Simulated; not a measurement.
# Ir(111) / 3 layers Al(111) / Ir(111): resistance against film thickness

Aim: what a thin film of another metal adds to the resistance, first Ir(111) / 3 layers Al(111) / Ir(111).

Main program and level: unnamed code; plane-wave DFT, PBE, PAW files; ballistic transport by layer matching (Landauer), zero bias; PAW set soft_1.

## (1) Starting point

The cell holds 12 atoms: 9 Ir and 3 Al. Cell: a = 2.715 Å, b = 2.715 Å, c = 27.744 Å, α = 90.0°, β = 90.0°, γ = 120.0°. It derives from Ir and Al. Regions: lead, 9 atoms (9 Ir); films, 3 atoms (3 Al). The structure is stacked along c, and the current runs across the ab planes.

## (2) With 3 layers

The film is laid into the lead at the lead's in-plane lattice, and the cell closes on the lead's own image. The mesh across the current, 30×30, is finer than the density's, because channels open and close sharply across the zone. Energies from -1 to 1 eV in steps of 0.036 eV cover the slope of the Fermi function at 300 K, so the program can form a conductance.

File input.yaml:

```yaml
crystal:
  lattice:
    - [2.7148657757, 0.0, 0.0]
    - [-1.3574328878, 2.3511427296, 0.0]
    - [0.0, 0.0, 27.7438448906]
  atoms:
    - { symbol: Ir, position: [0.0, 0.0, 0.0399490163] }
    - { symbol: Ir, position: [0.3333333333, 0.6666666667, 0.1198470489] }
    - { symbol: Ir, position: [0.6666666667, 0.3333333333, 0.1997450815] }
    - { symbol: Ir, position: [0.0, 0.0, 0.2796431141] }
    - { symbol: Al, position: [0.3333333333, 0.6666666667, 0.3664117482] }
    - { symbol: Al, position: [0.6666666667, 0.3333333333, 0.4600509837] }
    - { symbol: Al, position: [0.0, 0.0, 0.5536902192] }
    - { symbol: Ir, position: [0.3333333333, 0.6666666667, 0.6404588533] }
    - { symbol: Ir, position: [0.6666666667, 0.3333333333, 0.7203568859] }
    - { symbol: Ir, position: [0.0, 0.0, 0.8002549185] }
    - { symbol: Ir, position: [0.3333333333, 0.6666666667, 0.8801529511] }
    - { symbol: Ir, position: [0.6666666667, 0.3333333333, 0.9600509837] }
kpoints:
  mp_grid: { grid: [16, 16, 1] }
hamiltonian:
  xc: pbe
  pseudopotentials: { kind: paw, paw: { folder: soft_1 } }
scf:
  occupations: { method: fermi_dirac, width: 0.1 }
output:
  transmission: { leads: [[0, 1]], kmesh: [30, 30], e_range: [-1.0, 1.0], de: 0.036 }
  write_potential: true
  write_density: true
  volumetric_format: npy
  elf: true
```

On the command line:

```
$ dft run input.yaml --threads 4 --pin off --max-ram 8192MiB --backend cpu --events-out ev --progress --plain --runs-dir out
```

Numbers of over 12 decimals in the logs are rounded to 6 here.

Log:

```text
Engine: dft, aarch64-unknown-linux-gnu
Pseudopotentials: kind: paw
Pseudopotential: Ir, paw, valence charge 17, recommended cutoff 420 eV (normal), soft_1/Ir.paw
Pseudopotential: Al, paw, valence charge 3, recommended cutoff 420 eV (normal), soft_1/Al.paw
Functional definition: PBE
  parameter kappa = 0.804
  parameter beta = 0.066725
  exchange = pbe_x(kappa = kappa, mu = beta*pi^2/3)
  correlation = pbe_c(beta = beta)
Crystal: 12 atoms, lattice volume = 177.090 Å³
Basis set: ecut = 420 eV, 3483 PW (Γ)
Bands: 98, of which v1, the nominal top of the filled ones, is band 81 counted from 1 (80 counted from 0)
Symmetry: 12 space group operations
Space group: P-3m1 (ITA 164), of the structure as read, at distance tolerance 5.6e-5 Å
k-points: 30 of 256
Non-local potential: Ir, projectors of the file, l = 0: 3, l = 1: 2, l = 2: 2, l = 3: 1
Non-local potential: Al, projectors of the file, l = 0: 2, l = 1: 2, l = 2: 1
PAW form: soft (Blöchl's): semilocal exchange-correlation on the pseudo side does not see the compensation charge
PAW one-centre angular grid: Ir, 590 points (default); XC on 64 Gauss nodes
PAW one-centre angular grid: Al, 110 points (default); XC on 64 Gauss nodes
Initial density: superposition of atomic densities (chi_scale 0.1, normalization cell, long waves of neutral atoms (reshape's long-wave potential 12.21 eV rms, cloud 2.62 Å wide))
Initial wavefunctions: pseudopotential atomic-orbital guess
Functional: x = pbe(κ = 0.804, μ = 0.219515), c = pbe(β = 0.066725)
SCF iter   1: F=—  HF=-109045.876175 eV  |F-HF|=—  |Δ(HF+E_count)|=         —  Δρ=5.44e-2  dr2=5.02e1  ethr=3.10e-3  ⟨swp⟩=6.1  Hψ=10358  notcnv=0  defer=3
preconditioner: auto → Kerker (q_TF=auto, 2.688 Å⁻¹)  [metal: Δε(μ)=0.014 eV  Ē_g=6.441 eV  σ=0.100 eV  W_gap=0.03  n_scr=40 (ndim 8)  ℏωp=26.5 eV  f_vac=0.000  D(μ)=9.25/eV (n_scr^D=104)]
SCF iter   2: F=—  HF=-109044.797352 eV  |F-HF|=—  |Δ(HF+E_count)|=    1.08e0  Δρ=2.95e-2  dr2=1.60e1  ethr=3.10e-3  ⟨swp⟩=2.0  Hψ=3685  notcnv=0  defer=38
SCF iter   3: F=—  HF=-109044.348503 eV  |F-HF|=—  |Δ(HF+E_count)|=   4.49e-1  Δρ=4.05e-3  dr2=2.33e-1  ethr=3.10e-3  ⟨swp⟩=2.1  Hψ=3636  notcnv=0  defer=38
SCF iter   4: F=—  HF=-109044.339962 eV  |F-HF|=—  |Δ(HF+E_count)|=   8.54e-3  Δρ=9.11e-4  dr2=2.16e-2  ethr=1.44e-4  ⟨swp⟩=1.0  Hψ=3328  notcnv=0  defer=37
SCF iter   5: F=—  HF=-109044.339439 eV  |F-HF|=—  |Δ(HF+E_count)|=   5.23e-4  Δρ=2.63e-4  dr2=9.08e-4  ethr=1.33e-5  ⟨swp⟩=1.0  Hψ=2891  notcnv=0  defer=37
SCF iter   6: F=—  HF=-109044.339434 eV  |F-HF|=—  |Δ(HF+E_count)|=   5.17e-6  Δρ=7.64e-5  dr2=3.96e-5  ethr=5.61e-7  ⟨swp⟩=1.0  Hψ=2891  notcnv=0  defer=37
SCF iter   7: F=—  HF=-109044.339797 eV  |F-HF|=—  |Δ(HF+E_count)|=   3.63e-4  Δρ=1.50e-5  dr2=5.34e-6  ethr=2.44e-8  ⟨swp⟩=1.1  Hψ=2897  notcnv=0  defer=37
SCF iter   8: F=—  HF=-109044.339797 eV  |F-HF|=—  |Δ(HF+E_count)|=   1.50e-8  Δρ=3.90e-6  dr2=5.65e-7  ethr=3.29e-9  ⟨swp⟩=1.0  Hψ=2891  notcnv=0  defer=37
SCF iter   9: F=-109044.339797 eV  HF=-109044.339797 eV  |F-HF|=3.23e-8  |Δ(HF+E_count)|=   1.32e-9  Δρ=7.65e-7  dr2=3.27e-8  ethr=6.17e-11  ⟨swp⟩=6.9  Hψ=6785  notcnv=0
SCF 1 converged in 9 iterations: F = -109044.339797 eV  dr2 = 3.27e-8
  greatest PAW one-centre occupation: 1.000 electrons in one spin orbital (limit 2), on the Ir atom at site 9 (counted from 0), in its partial waves of l = 0
transmission: 428 of 4277 steps passed
transmission: 856 of 4277 steps passed
[...]
transmission: 4277 of 4277 steps passed
SCF converged after 9 iterations
Free energy (F): -109044.339797 eV
Harris-Foulkes:  -109044.339797 eV  (|F-HF|=3.23e-8)
Internal energy: -109044.008836 eV  (E = F + TS)
E sigma→0 (E₀):  -109044.174316 eV
Entropy (-TS):   -0.330961 eV (-27.580 meV/atom)
Fermi energy:    20.699886 eV
--- Per-component energies (eV) ---
  E_band       = -1367.047937
  E_kinetic    = 4931.705986
  E_local      = -99155.704902  (includes V_loc(G=0)·N_el)
  E_nonlocal   = 1738.710360
  E_hartree    = 48027.285516
  E_xc         = -2187.776931
  E_vxc        = -2401.202957  (∫ρ·V_xc dr)
  E_paw        = -84794.848308  (= ΣΔE_a)
  E_vpaw       = -2535.177091  (= ΣTr[D̂ρ^β])
  E_aug_tail   = 0.003120  (compensation charges beyond the density's cutoff)
  E_ewald      = 22396.616323
  E_smearing   = -0.330961  (= −TS)
  E_closure    = 0.000000  (closes the sum)
  Σ components = -109044.339797   (vs F -109044.339797, Δ=0.00e0)
--- Band table (eV; the first three rows and the last of 30) ---
  k-point 0: bands = [... 77 lower, 19.4178, 19.4178, 19.4663, 19.4979, 19.4979, 19.5830, 19.5830, 19.8880, ... 13 higher]
  k-point 1: bands = [... 77 lower, 19.0975, 19.3129, 19.3360, 19.5073, 19.5569, 19.6674, 19.6715, 19.9235, ... 13 higher]
  k-point 2: bands = [... 77 lower, 18.7793, 19.1112, 19.1226, 19.3804, 19.4761, 19.7439, 19.7519, 19.9983, ... 13 higher]
  k-point 29: bands = [... 77 lower, 19.8916, 20.5631, 20.8620, 21.0199, 21.0418, 21.2056, 21.2458, 21.3362, ... 13 higher]
--- Transmission ---
  basis      : 55 plane waves across, 47 finite elements along
  points     : 91, standing for a mesh of 30 x 30
  filling    : by the input's occupations and mesh, since the crystals that have channels conduct as metals do. If one of these is a semiconductor, that mesh has misplaced its level
  energies   : 56 from -1.000000 to 0.980000 eV about the Fermi level, 0.036000 eV apart; the leads are filled to 0.000000 eV, and channels, transmission and decay are at 0.008000 eV
  crystal 0  : Ir1, at the sites [0, 1], period 2.2167 Å, over 19.95 Å; its Hamiltonian steps by up to 5.3 meV
    offset         : up to 0.0000 Å between an atom of the period and one for which it stands
    filled         : 11.4 meV under the level at which it is neutral
    channels       : 1.575556e0 a spin
    conductance    : 1.9273e15 S/m² at 300 K; may be off by some 0.0 % by where its bands' edges are placed, 6.2 % from the k-mesh, 0.1 % from the distance to neutral
    slowest decay  : 0.0559 /Å at (0.3333, 0.3333)
  junction   : crystal 0 to crystal 0, -0.70 to 24.83 Å
    transmission   : 5.741224e-1 a spin
    conductance    : 6.9077e14 S/m² at 300 K (6.3926e14 on every other point, 6.8657e14 on every other energy)
    error estimate : 0.6 % from the energy spacing and 0.2 % from band edges of the leads and from resonances (wavevectors taken as independent; lower de), 6.6 % from the k-mesh, 2.6 % from the steps of its leads' Hamiltonians or their offsets (lay more layers), 0.4 % from the distance to neutral
    resistance     : 9.2879e-4 Ω µm² beyond half of each lead's own
```

The job ended after 2 min (4 threads of Arm Neoverse V2, shared host; peak memory 0.84 GiB).

Reading the cycles: dr2 is the Hartree energy of the density residual (eV), the measure of convergence; HF is the Harris–Foulkes estimate of the energy, which meets the free energy F at convergence.

Numbers from this step:

| Item | Value |
| --- | --- |
| free energy | -109044.3398 eV |
| energy at zero smearing | -109044.1743 eV |
| Fermi energy | 20.70 eV |
| cell area | 6.383 Å² |
| step of the lead's potential | 5.3 meV |
| ballistic conductance of the lead | 1.93e15 S/m² |
| estimated errors of the lead's conductance | 0, 6.2, 0.1 % (band edges, k-mesh, distance from neutral) |
| lead conductance per cell | 1.588 G₀ |
| conductance of the junction | 6.91e14 S/m² |
| junction conductance per cell | 0.5691 G₀ |
| estimated errors of the junction's conductance | 0.6, 0.2, 6.6, 2.6, 0.4 % (energy step, band edges, k-mesh, leads' steps, distance from neutral) |
| area resistance that the stack adds (contact term taken off, spin by spin) | 0.9288 fΩ m² |

Per spin. Table of transmission, zone mean by energy, zero at the Fermi level:

| energy (eV) | transmission, zone mean |
| --- | --- |
| -1.000 | 0.518 |
| -0.928 | 0.518 |
| -0.856 | 0.568 |
| -0.820 | 0.570 |
| -0.784 | 0.539 |
| -0.712 | 0.553 |
| -0.676 | 0.555 |
| -0.604 | 0.516 |
| -0.532 | 0.505 |
| -0.460 | 0.496 |
| -0.388 | 0.474 |
| -0.316 | 0.450 |
| -0.244 | 0.499 |
| -0.172 | 0.501 |
| -0.100 | 0.538 |
| -0.028 | 0.561 |
| 0.008 | 0.574 |
| 0.044 | 0.582 |
| 0.080 | 0.576 |
| 0.152 | 0.575 |
| 0.224 | 0.558 |
| 0.296 | 0.591 |
| 0.368 | 0.638 |
| 0.440 | 0.675 |
| 0.512 | 0.702 |
| 0.584 | 0.741 |
| 0.656 | 0.751 |
| 0.692 | 0.740 |
| 0.764 | 0.739 |
| 0.836 | 0.707 |
| 0.908 | 0.692 |
| 0.980 | 0.645 |

Per spin. Open channels, zone mean, lead against energy, zero at the Fermi level:

energy (eV), open channels, zone mean, lead and a bar from the least value:
```
   -1.000       1.56 ######
   -0.964       1.54 #####
   -0.892       1.48 ##
   -0.856       1.47 #
   -0.784       1.45 
   -0.748       1.48 ##
   -0.676       1.51 ###
   -0.640       1.53 ####
   -0.568       1.54 #####
   -0.532       1.55 #####
   -0.460       1.55 #####
   -0.424       1.44 
   -0.352       1.46 #
   -0.316       1.45 
   -0.244       1.51 ###
   -0.208       1.55 #####
   -0.136       1.57 ######
   -0.100       1.59 #######
   -0.028       1.58 #######
    0.008       1.58 #######
    0.080       1.62 #########
    0.116       1.66 ##########
    0.188       1.67 ###########
    0.224       1.64 ##########
    0.296       1.66 ##########
    0.332       1.66 ###########
    0.404       1.76 ################
    0.440       1.78 ################
    0.512       1.86 #####################
    0.548       1.96 #########################
    0.620       2.02 ############################
    0.656       2.06 ##############################
    0.728       1.94 ########################
    0.764       1.95 #########################
    0.836       1.86 ####################
    0.872       1.83 ###################
    0.944       1.68 ############
    0.980       1.54 #####
```

Transmission over k1 and k2. At 0.0080 eV from the Fermi level.

Ten even steps from '_' (0.00) to '@' (1.00), each cell a mean:
```
**++::__@@%%%%%%@@%%%%%%@@::::++**==--####==::##::--@@##::==
....____**@@%%%%%%%%%%%%@@%%--__....::++__==**::..--%%____**
++##**++==@@##**########**##%%--++**%%########==____++**##@@
++%%@@@@%%****++::::....::==**##%%%%@@%%**==--::______..--::
**%%%%%%**++####************####**++##%%%%##==**....::..::**
**@@%%%%##__**####**********######**..##%%%%%%##::==##**++--
**%%%%%%%%__++************************::==%%%%%%##==@@__++++
**%%%%%%%%__++********++++++++**********--::%%%%%%##%%**__@@
::##@@@@**__********++++==------==++******++..++%%@@@@::::==
==..--%%%%++**********++--..__..::==++********++##@@**__::**
%%++__..++**######****++==..______::==++**##########==__..##
**##::__**@@************++--..____..--++******##****%%##..::
..==::..%%@@%%++--********++==--::::--++++********::**@@%%++
++%%__####%%%%%%**..++********++====++++********++__##%%%%%%
++##--__@@==##%%%%%%::--************************++__%%%%%%%%
**::**==%%==--##@@%%%%==::**####**********######**__%%%%%%%%
**##::::==::::%%**%%%%%%++==**####**********####**--**%%%%%%
**::--________::--++##%%@@%%####**++----------++##**%%@@@@%%
**####**--____--**##%%##@@%%##==%%**==++++++++++##%%++##%%@@
::%%____%%::__::##::__##::__..__++@@@@%%%%%%%%%%@@@@**____..
====..==@@==::++--**====----++--..--@@%%%%%%@@%%%%@@%%__..==
%%##::==##==++##++++**##::--##%%**..--##**####**##**##..::##
```
Columns: k1 (b1) from -0.5 to 0.467; rows upwards: k2 (b2) from -0.5 to 0.467.

Open channels over k1 and k2. At 0.0080 eV from the Fermi level.

Values, 12 rows by 16 columns, each cell a mean:
```
1.80 1.48 1.73 1.23 1.00 1.00 1.57 1.60 1.80 1.48 0.80 0.77 1.00 1.00 0.67 1.12
1.40 1.77 2.40 1.73 1.80 1.80 1.68 1.81 2.23 1.80 1.25 0.85 1.21 0.84 1.04 0.91
1.00 1.16 1.75 1.96 2.00 2.00 2.00 2.00 2.00 1.71 1.32 1.00 1.00 1.05 1.16 1.00
1.00 1.00 2.07 1.80 2.00 2.00 2.00 2.00 2.00 1.92 1.80 1.59 1.00 1.00 0.55 0.81
1.51 1.59 1.79 1.84 2.00 2.00 2.00 2.00 2.00 2.00 2.00 1.79 1.67 1.59 1.41 1.20
1.91 1.61 2.27 2.00 2.00 2.00 2.00 2.00 2.00 2.00 2.00 2.00 1.96 2.04 1.79 2.00
1.80 1.48 1.87 1.79 1.89 2.00 2.00 2.00 2.00 2.00 2.00 2.00 2.00 1.84 1.81 1.60
1.21 0.63 1.33 1.20 1.68 1.79 2.00 2.00 2.00 2.00 2.00 2.00 2.00 1.57 1.84 1.20
1.00 0.84 1.05 1.00 1.00 1.53 1.71 2.00 2.00 2.00 2.00 2.00 2.00 1.68 1.72 1.00
1.00 1.00 0.97 0.92 1.00 1.00 1.57 1.81 2.00 1.84 1.60 1.60 1.89 1.95 1.69 1.19
1.32 0.55 1.13 1.11 1.03 0.60 1.41 1.60 2.12 1.77 1.83 1.80 1.51 1.91 1.97 1.60
1.91 1.19 1.19 1.00 1.00 0.95 1.23 2.00 1.91 1.61 1.29 1.00 1.00 1.24 1.47 2.00
```
Columns: k1 (b1) from -0.5 to 0.467; rows upwards: k2 (b2) from -0.5 to 0.467.

Electrostatic potential energy in the ca plane at fractional y = 0.000, with atoms of Ir and Al within 0.2 Å of it. With pseudopotentials it is smooth inside the atoms' cores, unlike the true potential.

Ten even steps from '0' (-49 eV) to '9' (23 eV), each cell a mean:
```
00169999999999998400048999999999999998789879
22489988999988899632379999899999989999877789
77899866799876799876799988789999878999988899
99999854689854689999999987789998778999999999
88999865789865789988899987789998778999998999
44689987899987899754589998899999889999877789
00279999999999998510159999999999999999788779
00059999999999998300038999999999999998799979
```
Columns run along c (16.0 Å, from fractional 0.03 to 0.61 of the cell; values clipped at the 3rd and 97th percentile), rows up along a (2.7 Å). Atoms in or near the plane, at fractional coordinates: Ir at (0.04, 0.00), Ir at (0.28, 0.00), Al at (0.55, 0.00).

Valence density in the ca plane at fractional y = 0.000, with atoms of Ir and Al within 0.2 Å of it. It is the smooth field of the valence electrons, not physical close to the nuclei.

Ten steps, logarithmic in the rise over the least value, from '0' (0.1 e/Å³) to '9' (9.5 e/Å³), each cell a mean:
```
99853233221223334799963222211111222111100012
88743344322334333578753222211111222111111122
55433455433455433355432222221111222111122222
33323466543466542233322111221112222111122212
44333456533456532344332112221111222111122212
77543344432344433467642222221111222111111122
99853333322233333689863222211111222111110112
99863222221222224799973222211011222111100012
```
Columns run along c (16.0 Å, from fractional 0.03 to 0.61 of the cell), rows up along a (2.7 Å). Atoms in or near the plane, at fractional coordinates: Ir at (0.04, 0.00), Ir at (0.28, 0.00), Al at (0.55, 0.00).

ELF in the ca plane at fractional y = 0.000, with atoms of Ir and Al within 0.2 Å of it. It is the smooth field of the valence electrons, not physical close to the nuclei.

Ten even steps from '0' (0.07) to '9' (0.71), each cell a mean:
```
77743333211233333676763578863235898667300046
77633333322233333467643578875346998656632355
44333344333344433344434567887557888656887664
34333465434346532334434445688667776655798754
33333355434345433333334556788667877656898754
66533333333333333456544578886457998656764565
77743333221233333577753578874236998667500045
66743333211233332675763578863125898667205036
```
Columns run along c (16.0 Å, from fractional 0.03 to 0.61 of the cell), rows up along a (2.7 Å). Atoms in or near the plane, at fractional coordinates: Ir at (0.04, 0.00), Ir at (0.28, 0.00), Al at (0.55, 0.00).

The lead's potential steps by 5.3 meV from period to period, small in itself. The program estimates the junction's conductance to 6.6 % from the k-mesh, 0.4 % from the leads' distance from neutral and 2.6 % from their steps.

By hand: 1/G − 1/G_lead = 1/0.6908 − 1/1.927 = 0.929 fΩ m² with G in 10¹⁵ S/m².

## (3) With 5 layers, film layers 5

The stack now holds 5 film layers; the k-mesh follows the cell, and the energies span -0.27 to 0.27 eV.

System of this step: Ir(111) / 5 layers Al(111) / Ir(111). The cell holds 15 atoms: 10 Ir and 5 Al. Cell: a = 2.715 Å, b = 2.715 Å, c = 35.156 Å, α = 90.0°, β = 90.0°, γ = 120.0°. It derives from Ir and Al. Regions: lead, 10 atoms (10 Ir); films, 5 atoms (5 Al). The structure is stacked along c, and the current runs across the ab planes.

File input.yaml:

```yaml
crystal:
  lattice:
    - [2.7148657757, 0.0, 0.0]
    - [-1.3574328878, 2.3511427296, 0.0]
    - [0.0, 0.0, 35.1563483667]
  atoms:
    - { symbol: Ir, position: [0.0, 0.0, 0.0315260078] }
    - { symbol: Ir, position: [0.3333333333, 0.6666666667, 0.0945780233] }
    - { symbol: Ir, position: [0.6666666667, 0.3333333333, 0.1576300388] }
    - { symbol: Ir, position: [0.0, 0.0, 0.2206820544] }
    - { symbol: Al, position: [0.3333333333, 0.6666666667, 0.2891560466] }
    - { symbol: Al, position: [0.6666666667, 0.3333333333, 0.3630520155] }
    - { symbol: Al, position: [0.0, 0.0, 0.4369479845] }
    - { symbol: Al, position: [0.3333333333, 0.6666666667, 0.5108439534] }
    - { symbol: Al, position: [0.6666666667, 0.3333333333, 0.5847399223] }
    - { symbol: Ir, position: [0.0, 0.0, 0.6532139145] }
    - { symbol: Ir, position: [0.3333333333, 0.6666666667, 0.7162659301] }
    - { symbol: Ir, position: [0.6666666667, 0.3333333333, 0.7793179456] }
    - { symbol: Ir, position: [0.0, 0.0, 0.8423699612] }
    - { symbol: Ir, position: [0.3333333333, 0.6666666667, 0.9054219767] }
    - { symbol: Ir, position: [0.6666666667, 0.3333333333, 0.9684739922] }
kpoints:
  mp_grid: { grid: [16, 16, 1] }
hamiltonian:
  xc: pbe
  pseudopotentials: { kind: paw, paw: { folder: soft_1 } }
scf:
  occupations: { method: fermi_dirac, width: 0.1 }
output:
  transmission:
    leads: [[0, 1]]
    kmesh: [30, 30]
    e_range: [-0.27, 0.27]
    de: 0.036
  write_potential: true
  write_density: true
  volumetric_format: npy
```

Log:

```text
[...]
Crystal: 15 atoms, lattice volume = 224.404 Å³
Basis set: ecut = 420 eV, 4419 PW (Γ)
Bands: 111, of which v1, the nominal top of the filled ones, is band 93 counted from 1 (92 counted from 0)
Symmetry: 12 space group operations
[...]
k-points: 30 of 256
[...]
--- Transmission ---
  basis      : 55 plane waves across, 56 finite elements along
  points     : 91, standing for a mesh of 30 x 30
[...]
filled         : 10.4 meV under the level at which it is neutral
    channels       : 1.562222e0 a spin
[...]
slowest decay  : 0.0443 /Å at (0.3333, 0.3333)
  junction   : crystal 0 to crystal 0, -1.52 to 31.42 Å
    transmission   : 5.689745e-1 a spin
[...]
resistance     : 9.3171e-4 Ω µm² beyond half of each lead's own
[key lines of the parts left out:]
SCF converged after 9 iterations
Free energy (F): -122056.049356 eV
Fermi energy:    19.116112 eV
```

Wall time 61 s (4 threads); peak memory 1.1 GiB.

This step gave:

```
free energy                                                                : -122056.0494 eV
energy at zero smearing                                                    : -122055.8496 eV
Fermi energy                                                               : 19.12 eV
step of the lead's potential                                               : 5.6 meV
conductance of the junction                                                : 6.89e14 S/m²
junction conductance per cell                                              : 0.5679 G₀
estimated errors of the junction's conductance                             : 0.5, 1.3, 7.2, 3.1, 0.5 % (energy step, band edges, k-mesh, leads' steps, distance from neutral)
area resistance that the stack adds (contact term taken off, spin by spin) : 0.9317 fΩ m²
```

Per spin. The transmission, zone mean by energy, zero at the Fermi level:

| energy (eV) | transmission, zone mean |
| --- | --- |
| -0.270 | 0.556 |
| -0.234 | 0.581 |
| -0.198 | 0.621 |
| -0.162 | 0.575 |
| -0.126 | 0.566 |
| -0.090 | 0.551 |
| -0.054 | 0.551 |
| -0.018 | 0.567 |
| 0.018 | 0.569 |
| 0.054 | 0.574 |
| 0.090 | 0.614 |
| 0.126 | 0.617 |
| 0.162 | 0.623 |
| 0.198 | 0.627 |
| 0.234 | 0.614 |
| 0.270 | 0.629 |

The conductance of the junction is 6.9e14 S/m², 0.20 % under the 6.9e14 S/m² of the last finished run, within the error estimates, leads' steps apart, of 6.6 and 7.2 %.

(Part 1 of 2 ends here.)

[Logs are printed without paths, hosts, clocks, repeated set-up lines and the standing remarks that a program may print on its own settings, such as how far it seeks lower states.]

[Hosts, paths, dates, database ids (printed as entryN), source tags and the programs' standing remarks are cut or masked in the printed files.]
